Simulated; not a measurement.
**Al chain started as a zigzag under tension and compression**

Aim: how do moment and conductance of the Al chain started as a zigzag follow its length?

Main program and level: unnamed code; DFT PBE, plane waves, PAW; relaxation of a chain's period, in the first sound run; inputs show where later runs differ.

Most raw output is cut from this account.

In doubt: warnings of the run leave room for a lower electronic state (step 2), so energies may not be the lowest and differences between runs may mislead.

## 1. Set-up

The cell holds 2 atoms: 2 Al. Its edges and angles: a = 9.000 Å, b = 7.500 Å, c = 4.060 Å, α = 90.0°, β = 90.0°, γ = 90.0°. Vacuum lies along a and b. The structure's axis is c.

Coordinates:

```cif
data_structure
_symmetry_space_group_name_H-M 'P 1'
_symmetry_Int_Tables_number 1
_cell_length_a 9.0000
_cell_length_b 7.5000
_cell_length_c 4.0598
_cell_angle_alpha 90.000
_cell_angle_beta 90.000
_cell_angle_gamma 90.000
_cell_volume 274.04
loop_
_atom_site_label
_atom_site_type_symbol
_atom_site_fract_x
_atom_site_fract_y
_atom_site_fract_z
_atom_site_occupancy
Al1 Al 0.44004 0.50000 0.00000 1
Al2 Al 0.55996 0.50000 0.50000 1
```

## 2. The relaxed wire

Band widths follow the bond lengths, so the chain is relaxed first. The atoms and the third cell vector are free; the box across stays fixed as vacuum. Moments are seeded so that a magnetic state can form if it lies lower. A Fermi-Dirac smearing is set since the result may be a metal. The pressure printed is a third of the stress's trace over the whole box, vacuum included; only the stress along the axis is relaxed.

Contents of input.yaml:

```yaml
crystal:
  lattice:
    - [9.0, 0.0, 0.0]
    - [0.0, 7.5, 0.0]
    - [0.0, 0.0, 4.059793032]
  atoms:
    - { symbol: Al, position: [0.440038049, 0.5, 0.0], spin: 0.5 }
    - { symbol: Al, position: [0.559961951, 0.5, 0.5], spin: 0.5 }
magnetization:
  spin_polarized: true
kpoints:
  mp_grid: { grid: [1, 1, 20] }
scf:
  occupations: { method: fermi_dirac, width: 0.05 }
hamiltonian:
  xc: pbe
relax:
  cell: { fix: [a, b, alpha, beta, gamma] }
  max_steps: 60
```

Started as:

```bash
$ dft run input.yaml --threads 4 --pin off --max-ram 8192MiB --backend cpu --events-out ev --progress --plain --runs-dir out
```

Run time: 30 s. Hardware: 4 threads of Arm Neoverse V1, shared host; peak memory 0.46 GiB; 1.8 min of CPU time.

The steps of the relaxation:

| step | energy less that of the first step (eV) | largest force component (eV/Å) | pressure (GPa) | volume (Å³) |
| --- | --- | --- | --- | --- |
| 1 | 0.0000 | 1.6536 | 1.71 | 274.04 |
| 2 | -0.2917 | 0.7301 | 0.76 | 282.25 |
| 3 | -0.3859 | 0.0904 | 0.07 | 289.49 |
| 4 | -0.3951 | 0.1268 | 0.02 | 286.31 |
| 5 | -0.4222 | 0.0196 | -0.13 | 280.37 |
| 6 | -0.5064 | 0.0502 | -0.31 | 266.87 |
| 7 | -0.6030 | 0.0808 | -0.46 | 253.51 |
| 8 | -0.7276 | 0.2854 | -0.54 | 240.14 |
| 9 | -0.8622 | 0.2486 | -0.31 | 226.79 |
| 10 | -1.0661 | 0.1780 | -0.59 | 213.40 |
| 11 | -1.3624 | 0.2648 | -0.79 | 200.02 |
| 12 | -1.6675 | 0.1833 | -0.90 | 186.66 |
| 13 | -1.8935 | 0.1148 | -0.99 | 173.46 |
| 14 | -1.9146 | 0.1131 | 1.03 | 160.12 |
| 15 | -1.6563 | 2.2979 | 1.49 | 167.89 |
| 16 | -1.9761 | 0.0895 | -0.22 | 166.14 |
| 17 | -1.9776 | 0.0038 | -0.04 | 165.65 |
| 18 | -1.9776 | 0.0009 | -0.07 | 165.81 |
| 19* | -1.9768 | 0.0009 | -0.08 | 165.81 |

Relaxation steps marked * repeat the geometry before them on a plane-wave basis chosen anew for their cell, so energy and pressure can jump there. Relaxation step 15 was tried and not accepted.

The run keeps the 8 symmetry operations that it works with, so distortions that break them were not tested.

| cell as run | before | after | change |
| --- | --- | --- | --- |
| c (Å) | 4.060 | 2.456 | -39.5 % |

The atoms that moved most (Å, along periodic axes as changes of fractional coordinates times the final cell, across vacuum about the mean position):

| atom | dx | dy | dz | length |
| --- | --- | --- | --- | --- |
| Al1 | -0.660 | 0.000 | 0.000 | 0.660 |
| Al2 | 0.660 | 0.000 | 0.000 | 0.660 |

Final coordinates:

```xyz
2
Lattice="9.0000 0.0000 0.0000 0.0000 7.5000 0.0000 0.0000 0.0000 2.4565" Properties=species:S:1:pos:R:3
Al    3.2998    3.7500    0.0000
Al    5.7002    3.7500    1.2282
```

This step gave:

* energy at zero smearing: -1072.8176 eV
* cell length along the wire: 2.456 Å

The cell's length comes to 2.456 Å with no moment. That is -39 % against the start, more than a small adjustment.

The cell shrank by 39.5 % in its periodic edges. From the first step to the last the energy fell by 1.977 eV, across changes of basis, and the largest move was 0.66 Å (Al1 and 1 other atom alike).

## 3. Strain along the wire, period over the relaxed period 0.88, k-mesh 1×1×38

This step: DFT PBE, plane waves, PAW; relaxation at a fixed period.

The period is set to 0.88 times the relaxed one and the atoms relax within it: the two rows can move towards or away from each other, so bond angles take up part of the strain.

The cell differs from the one that the last finished run ended in (c 2.456 → 2.162 Å).

input.yaml, the sections that differ from step 2:

```yaml
crystal:
  lattice:
    - [9.0, 0.0, 0.0]
    - [0.0, 7.5, 0.0]
    - [0.0, 0.0, 2.1617086849]
  atoms:
    - { symbol: Al, position: [0.36664944, 0.5, 0.0], spin: 0.5 }
    - { symbol: Al, position: [0.63335056, 0.5, 0.5], spin: 0.5 }
kpoints:
  mp_grid: { grid: [1, 1, 38] }
relax:
  max_steps: 40
# magnetization, scf, hamiltonian: as in step 2
```

The job ended after 3.5 s (4 threads; peak memory 0.36 GiB; 13 s of CPU time).

The steps of the relaxation:

| step | energy less that of the first step (eV) | largest force component (eV/Å) |
| --- | --- | --- |
| 1 | 0.0000 | 0.2197 |
| 2 | -0.0048 | 0.0171 |
| 3 | -0.0048 | 0.0004 |

The run keeps the 8 symmetry operations that it works with, so distortions that break them were not tested.

The atoms that moved most (Å):

| atom | dx | dy | dz | length |
| --- | --- | --- | --- | --- |
| Al1 | -0.023 | 0.000 | 0.000 | 0.023 |
| Al2 | 0.023 | 0.000 | 0.000 | 0.023 |

Final coordinates:

```xyz
2
Lattice="9.0000 0.0000 0.0000 0.0000 7.5000 0.0000 0.0000 0.0000 2.1617" Properties=species:S:1:pos:R:3
Al    3.2773    3.7500    0.0000
Al    5.7227    3.7500    1.0809
```

This step gave:

```yaml
energy_at_zero_smearing: -1071.8569 eV
```

The relaxation ends 2.4 meV an atom lower, with a largest force component of 3.7e-4 eV/Å. The starting moments have collapsed: the run ends non-magnetic.

## 4. The chain at a fixed length, period over the relaxed period 0.88, k-mesh 1×1×38

This step: DFT PBE, plane waves, PAW; channels and complex bands of a perfect chain.

The period is set to 0.88 times the relaxed one: the two rows can move towards or away from each other, so bond angles take up part of the strain.

input.yaml, the sections that differ from step 3:

```yaml
crystal:
  lattice:
    - [9.0, 0.0, 0.0]
    - [0.0, 7.5, 0.0]
    - [0.0, 0.0, 2.1617086849]
  atoms:
    - { symbol: Al, position: [0.3641437797, 0.5, 0.0], spin: 0.5 }
    - { symbol: Al, position: [0.6358562203, 0.5, 0.5], spin: 0.5 }
output:
  transmission:
    e_range: [-2, 2]
    de: 0.035
    kmesh: [1, 1]
    reduced_basis: true
    leads: [[0, 0]]
  stress: true
# magnetization, kpoints, scf, hamiltonian: as in step 3
# relax: removed
```

Wall time 36 s (4 threads); peak memory 0.49 GiB.

This step gave:

| Property | Result |
| --- | --- |
| channels at the energy nearest the Fermi level, spin up | 2 |
| channels at the energy nearest the Fermi level, spin down | 2 |
| conductance of the lead as this run defines it | 2.000 G₀ |
| band gap | 0 eV |

Open channels of the lead against energy, zero at the Fermi level:

| energy (eV) | spin up | spin down |
| --- | --- | --- |
| -2.000 | 2 | 2 |
| -1.790 | 4 | 4 |
| -1.615 | 4 | 4 |
| -1.405 | 4 | 4 |
| -1.195 | 4 | 4 |
| -0.985 | 2 | 2 |
| -0.810 | 2 | 2 |
| -0.600 | 2 | 2 |
| -0.390 | 2 | 2 |
| -0.215 | 2 | 2 |
| -0.005 | 2 | 2 |
| 0.205 | 2 | 2 |
| 0.415 | 2 | 2 |
| 0.590 | 3 | 3 |
| 0.800 | 3 | 3 |
| 1.010 | 3 | 3 |
| 1.185 | 3 | 3 |
| 1.395 | 3 | 3 |
| 1.605 | 3 | 3 |
| 1.815 | 3 | 3 |

At the computed energy nearest the Fermi level there are 2 spin-up and 2 spin-down channels, and the thermal average gives 2.00 G₀.

## 5. At a strained period, period over the relaxed period 0.92, k-mesh 1×1×36

This step: DFT PBE, plane waves, PAW; relaxation at a fixed period.

The period is set to 0.92 times the relaxed one and the atoms relax within it: the two rows can move towards or away from each other, so bond angles take up part of the strain.

The cell differs from the one that the last finished run ended in (c 2.162 → 2.260 Å).

input.yaml, the sections that differ from step 4:

```yaml
crystal:
  lattice:
    - [9.0, 0.0, 0.0]
    - [0.0, 7.5, 0.0]
    - [0.0, 0.0, 2.2599681706]
  atoms:
    - { symbol: Al, position: [0.36664944, 0.5, 0.0], spin: 0.5 }
    - { symbol: Al, position: [0.63335056, 0.5, 0.5], spin: 0.5 }
kpoints:
  mp_grid: { grid: [1, 1, 36] }
relax:
  max_steps: 40
# magnetization, scf, hamiltonian: as in step 4
# output: removed
```

Run time: 3.4 s. Hardware: 4 threads; peak memory 0.37 GiB.

The steps of the relaxation:

| step | energy less that of the first step (eV) | largest force component (eV/Å) |
| --- | --- | --- |
| 1 | 0.0000 | 0.1561 |
| 2 | -0.0029 | 0.0199 |
| 3 | -0.0029 | 0.0002 |

Forces are held to the 8 operations that the run works with; a distortion that breaks them can't arise in this run.

The atoms that moved most (Å):

| atom | dx | dy | dz | length |
| --- | --- | --- | --- | --- |
| Al1 | -0.019 | 0.000 | 0.000 | 0.019 |
| Al2 | 0.019 | 0.000 | 0.000 | 0.019 |

Final coordinates:

```
Al
1.0
     9.00000    0.00000    0.00000
     0.00000    7.50000    0.00000
     0.00000    0.00000    2.25997
Al
2
Direct
  0.36453 0.50000 0.00000
  0.63547 0.50000 0.50000
```

The relaxation ends 1.5 meV an atom lower, with a largest force component of 1.7e-4 eV/Å. No moment survives the cycle: this start ends non-magnetic.

## 6. The chain at a fixed length, period over the relaxed period 0.92, k-mesh 1×1×36

This step: DFT PBE, plane waves, PAW; channels and complex bands of a perfect chain.

The period is set to 0.92 times the relaxed one: the two rows can move towards or away from each other, so bond angles take up part of the strain.

input.yaml, the sections that differ from step 5:

```yaml
crystal:
  lattice:
    - [9.0, 0.0, 0.0]
    - [0.0, 7.5, 0.0]
    - [0.0, 0.0, 2.2599681706]
  atoms:
    - { symbol: Al, position: [0.3645274439, 0.5, 0.0], spin: 0.5 }
    - { symbol: Al, position: [0.6354725561, 0.5, 0.5], spin: 0.5 }
output:
  transmission:
    e_range: [-2, 2]
    de: 0.035
    kmesh: [1, 1]
    reduced_basis: true
    leads: [[0, 0]]
  stress: true
# magnetization, kpoints, scf, hamiltonian: as in step 5
# relax: removed
```

The job ended after 34 s (4 threads; peak memory 0.5 GiB).

At the computed energy nearest the Fermi level there are 2 spin-up and 2 spin-down channels, and the thermal average gives 2.00 G₀.

## 7. At a strained period, period over the relaxed period 0.96, k-mesh 1×1×34

This step: DFT PBE, plane waves, PAW; relaxation at a fixed period.

The period is set to 0.96 times the relaxed one and the atoms relax within it: the two rows can move towards or away from each other, so bond angles take up part of the strain.

The cell differs from the one that the last finished run ended in (c 2.260 → 2.358 Å).

input.yaml, the sections that differ from step 6:

```yaml
crystal:
  lattice:
    - [9.0, 0.0, 0.0]
    - [0.0, 7.5, 0.0]
    - [0.0, 0.0, 2.3582276563]
  atoms:
    - { symbol: Al, position: [0.36664944, 0.5, 0.0], spin: 0.5 }
    - { symbol: Al, position: [0.63335056, 0.5, 0.5], spin: 0.5 }
kpoints:
  mp_grid: { grid: [1, 1, 34] }
relax:
  max_steps: 40
# magnetization, scf, hamiltonian: as in step 6
# output: removed
```

The job ended after 3 s (4 threads; peak memory 0.37 GiB; 10 s of CPU time).

Step by step:

| step | energy less that of the first step (eV) | largest force component (eV/Å) |
| --- | --- | --- |
| 1 | 0.0000 | 0.1301 |
| 2 | -0.0019 | 0.0029 |
| 3 | -0.0019 | 0.0029 |

The run keeps the 8 symmetry operations that it works with, so distortions that break them were not tested.

The atoms that moved most (Å):

| atom | dx | dy | dz | length |
| --- | --- | --- | --- | --- |
| Al1 | -0.016 | 0.000 | 0.000 | 0.016 |
| Al2 | 0.016 | 0.000 | 0.000 | 0.016 |

Final coordinates:

```
Al
1.0
     9.00000    0.00000    0.00000
     0.00000    7.50000    0.00000
     0.00000    0.00000    2.35823
Al
2
Direct
  0.36492 0.50000 0.00000
  0.63508 0.50000 0.50000
```

The relaxation ends 1.0 meV an atom lower, with a largest force component of 0.0029 eV/Å. No moment survives the cycle: this start ends non-magnetic.

## 8. At a set period, period over the relaxed period 0.96, k-mesh 1×1×34

This step: DFT PBE, plane waves, PAW; channels and complex bands of a perfect chain.

The period is set to 0.96 times the relaxed one: the two rows can move towards or away from each other, so bond angles take up part of the strain.

input.yaml, the sections that differ from step 7:

```yaml
crystal:
  lattice:
    - [9.0, 0.0, 0.0]
    - [0.0, 7.5, 0.0]
    - [0.0, 0.0, 2.3582276563]
  atoms:
    - { symbol: Al, position: [0.3649228115, 0.5, 0.0], spin: 0.5 }
    - { symbol: Al, position: [0.6350771885, 0.5, 0.5], spin: 0.5 }
output:
  transmission:
    e_range: [-2, 2]
    de: 0.035
    kmesh: [1, 1]
    reduced_basis: true
    leads: [[0, 0]]
  stress: true
# magnetization, kpoints, scf, hamiltonian: as in step 7
# relax: removed
```

It took 34 s on 4 threads; peak memory 0.5 GiB; 1.8 min of CPU time.

At the computed energy nearest the Fermi level there are 2 spin-up and 2 spin-down channels, and the thermal average gives 2.00 G₀.

## 9. Strain along the wire, period over the relaxed period 1, k-mesh 1×1×33

This step: DFT PBE, plane waves, PAW; relaxation at a fixed period.

The period is set to 1.0 times the relaxed one and the atoms relax within it, as the point of reference.

input.yaml, the sections that differ from step 8:

```yaml
crystal:
  lattice:
    - [9.0, 0.0, 0.0]
    - [0.0, 7.5, 0.0]
    - [0.0, 0.0, 2.456487142]
  atoms:
    - { symbol: Al, position: [0.36664944, 0.5, 0.0], spin: 0.5 }
    - { symbol: Al, position: [0.63335056, 0.5, 0.5], spin: 0.5 }
kpoints:
  mp_grid: { grid: [1, 1, 33] }
relax:
  max_steps: 40
# magnetization, scf, hamiltonian: as in step 8
# output: removed
```

Run time: 3.5 s. Hardware: 4 threads; peak memory 0.38 GiB.

The steps of the relaxation:

| step | energy less that of the first step (eV) | largest force component (eV/Å) |
| --- | --- | --- |
| 1 | 0.0000 | 0.0442 |
| 2 | -0.0002 | 0.0029 |
| 3 | -0.0002 | 0.0029 |

Forces are held to the 8 operations that the run works with; a distortion that breaks them can't arise in this run.

The relaxed structure:

```xyz
2
Lattice="9.0000 0.0000 0.0000 0.0000 7.5000 0.0000 0.0000 0.0000 2.4565" Properties=species:S:1:pos:R:3
Al    3.2938    3.7500    0.0000
Al    5.7062    3.7500    1.2282
```

## 10. At a set period, period over the relaxed period 1, k-mesh 1×1×33

This step: DFT PBE, plane waves, PAW; channels and complex bands of a perfect chain.

The period is set to 1.0 times the relaxed one, as the point of reference.

input.yaml, the sections that differ from step 9:

```yaml
crystal:
  lattice:
    - [9.0, 0.0, 0.0]
    - [0.0, 7.5, 0.0]
    - [0.0, 0.0, 2.456487142]
  atoms:
    - { symbol: Al, position: [0.3659816247, 0.5, 0.0], spin: 0.5 }
    - { symbol: Al, position: [0.6340183753, 0.5, 0.5], spin: 0.5 }
output:
  transmission:
    e_range: [-2, 2]
    de: 0.035
    kmesh: [1, 1]
    reduced_basis: true
    leads: [[0, 0]]
  stress: true
# magnetization, kpoints, scf, hamiltonian: as in step 9
# relax: removed
```

Wall time 37 s (4 threads); peak memory 0.55 GiB; 2.1 min of CPU time.

Open channels of the lead against energy, zero at the Fermi level:

| energy (eV) | spin up | spin down |
| --- | --- | --- |
| -2.00 | 2 | 2 |
| -1.90 | 2 | 2 |
| -1.79 | 2 | 2 |
| -1.69 | 2 | 2 |
| -1.58 | 2 | 2 |
| -1.48 | 1 | 1 |
| -1.37 | 1 | 1 |
| -1.23 | 2 | 2 |
| -1.12 | 2 | 2 |
| -1.02 | 2 | 2 |
| -0.92 | 2 | 2 |
| -0.81 | 2 | 2 |
| -0.70 | 2 | 2 |
| -0.60 | 2 | 2 |
| -0.49 | 2 | 2 |
| -0.39 | 2 | 2 |
| -0.28 | 2 | 2 |
| -0.18 | 2 | 2 |
| -0.07 | 2 | 2 |
| -0.01 | 2 | 2 |
| 0.07 | 2 | 2 |
| 0.17 | 2 | 2 |
| 0.28 | 2 | 2 |
| 0.38 | 2 | 2 |
| 0.48 | 4 | 4 |
| 0.59 | 4 | 4 |
| 0.69 | 4 | 4 |
| 0.80 | 4 | 4 |
| 0.91 | 4 | 4 |
| 1.01 | 5 | 5 |
| 1.11 | 5 | 5 |
| 1.22 | 5 | 5 |
| 1.36 | 5 | 5 |
| 1.47 | 5 | 5 |
| 1.57 | 5 | 5 |
| 1.68 | 5 | 5 |
| 1.78 | 5 | 5 |
| 1.89 | 5 | 5 |
| 1.99 | 5 | 5 |

At the computed energy nearest the Fermi level there are 2 spin-up and 2 spin-down channels, and the thermal average gives 2.00 G₀.

## 11. Strain along the wire, period over the relaxed period 1.04, k-mesh 1×1×32

This step: DFT PBE, plane waves, PAW; relaxation at a fixed period.

The period is set to 1.04 times the relaxed one and the atoms relax within it: the two rows can move towards or away from each other, so bond angles take up part of the strain.

The cell differs from the one that the last finished run ended in (c 2.456 → 2.555 Å).

input.yaml, the sections that differ from step 10:

```yaml
crystal:
  lattice:
    - [9.0, 0.0, 0.0]
    - [0.0, 7.5, 0.0]
    - [0.0, 0.0, 2.5547466277]
  atoms:
    - { symbol: Al, position: [0.36664944, 0.5, 0.0], spin: 0.5 }
    - { symbol: Al, position: [0.63335056, 0.5, 0.5], spin: 0.5 }
kpoints:
  mp_grid: { grid: [1, 1, 32] }
relax:
  max_steps: 40
# magnetization, scf, hamiltonian: as in step 10
# output: removed
```

Elapsed: 2.3 s, on 4 threads; peak memory 0.38 GiB; 8.5 s of CPU time.

## 12. At a set period, period over the relaxed period 1.04, k-mesh 1×1×32

This step: DFT PBE, plane waves, PAW; channels and complex bands of a perfect chain.

The period is set to 1.04 times the relaxed one: the two rows can move towards or away from each other, so bond angles take up part of the strain.

input.yaml, as its differences from that of step 11:

```diff
@@ -16,3 +16,9 @@
   xc: pbe
-relax:
-  max_steps: 40
+output:
+  transmission:
+    e_range: [-2, 2]
+    de: 0.035
+    kmesh: [1, 1]
+    reduced_basis: true
+    leads: [[0, 0]]
+  stress: true
```

Elapsed: 36 s, on 4 threads; peak memory 0.53 GiB; 2.1 min of CPU time.

At the computed energy nearest the Fermi level there are 2 spin-up and 2 spin-down channels, and the thermal average gives 2.74 G₀. The change of length costs 0.068 eV a cell and leaves no moment.

For the conductance of the lead as this run defines it, step 4 gave 2.00 G₀; this run, with period over the relaxed period 1.04 and k-mesh 1×1×32, gives 2.74 G₀ (+37 %).

## 13. Strain along the wire, period over the relaxed period 1.08, k-mesh 1×1×31

This step: DFT PBE, plane waves, PAW; relaxation at a fixed period.

The period is set to 1.08 times the relaxed one and the atoms relax within it: the two rows can move towards or away from each other, so bond angles take up part of the strain.

The cell differs from the one that the last finished run ended in (c 2.555 → 2.653 Å).

input.yaml, the sections that differ from step 12:

```yaml
crystal:
  lattice:
    - [9.0, 0.0, 0.0]
    - [0.0, 7.5, 0.0]
    - [0.0, 0.0, 2.6530061133]
  atoms:
    - { symbol: Al, position: [0.36664944, 0.5, 0.0], spin: 0.5 }
    - { symbol: Al, position: [0.63335056, 0.5, 0.5], spin: 0.5 }
kpoints:
  mp_grid: { grid: [1, 1, 31] }
relax:
  max_steps: 40
# magnetization, scf, hamiltonian: as in step 12
# output: removed
```

It took 2.7 s on 4 threads; peak memory 0.38 GiB; 9.7 s of CPU time.

(Continued in part 2 of 2.)

[Logs are printed without paths, hosts, clocks, repeated set-up lines and the standing remarks that a program may print on its own settings, such as how far it seeks lower states.]

[Hosts, paths, dates, database ids (printed as entryN), source tags and the programs' standing remarks are cut or masked in the printed files.]
